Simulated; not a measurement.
# Calculated records

```xyz
12
Lattice="3.252 0.000 0.000 -1.626 2.816 0.000 0.000 0.000 28.588" Properties=species:S:1:pos:R:3 subject="6-layer honeycomb AlN (AA') in a perpendicular field" method="plane-wave DFT, PBE-D3(BJ), built-in PAW (and 1 further level or step)" program="unnamed code" settings_of_one_run="cutoff 420 eV, 18×18×1 k-mesh, smearing width 0.02585 eV, 6 layers, stack 6-layer honeycomb AlN (AA'), PAW set soft 2" cost="6 runs, 8.1 min in all on 2 threads of Arm Neoverse V2, shared host (the runs of this entry)" notes="The program’s warnings: xc potential rough in thin density. Semilocal functionals give gaps that are too small, and excitons are not included." gap_without_field="3.44 eV" ionisation_energy_upper_face="5.24 eV" electron_affinity_upper_face="1.79 eV" equivalent_conductor_thickness_atoms_held="11.0 Å"
N     1.626    0.939    9.000
Al    0.000    1.877    9.096
N     0.000    1.877   11.153
Al    1.626    0.939   11.138
N     1.626    0.939   13.244
Al    0.000    1.877   13.247
N     0.000    1.877   15.343
Al    1.626    0.939   15.340
N     1.626    0.939   17.434
Al    0.000    1.877   17.450
N     0.000    1.877   19.588
Al    1.626    0.939   19.491
```

[Logs are printed without paths, hosts, clocks, repeated set-up lines and the standing remarks that a program may print on its own settings, such as how far it seeks lower states.]

[Hosts, paths, dates, database ids (printed as entryN), source tags and the programs' standing remarks are cut or masked in the printed files.]

[Maps of the electrostatic potential energy from the program leave out the sawtooth potential of an applied field or a dipole correction, so their vacuum need not be flat; planar profiles and work functions include it.]
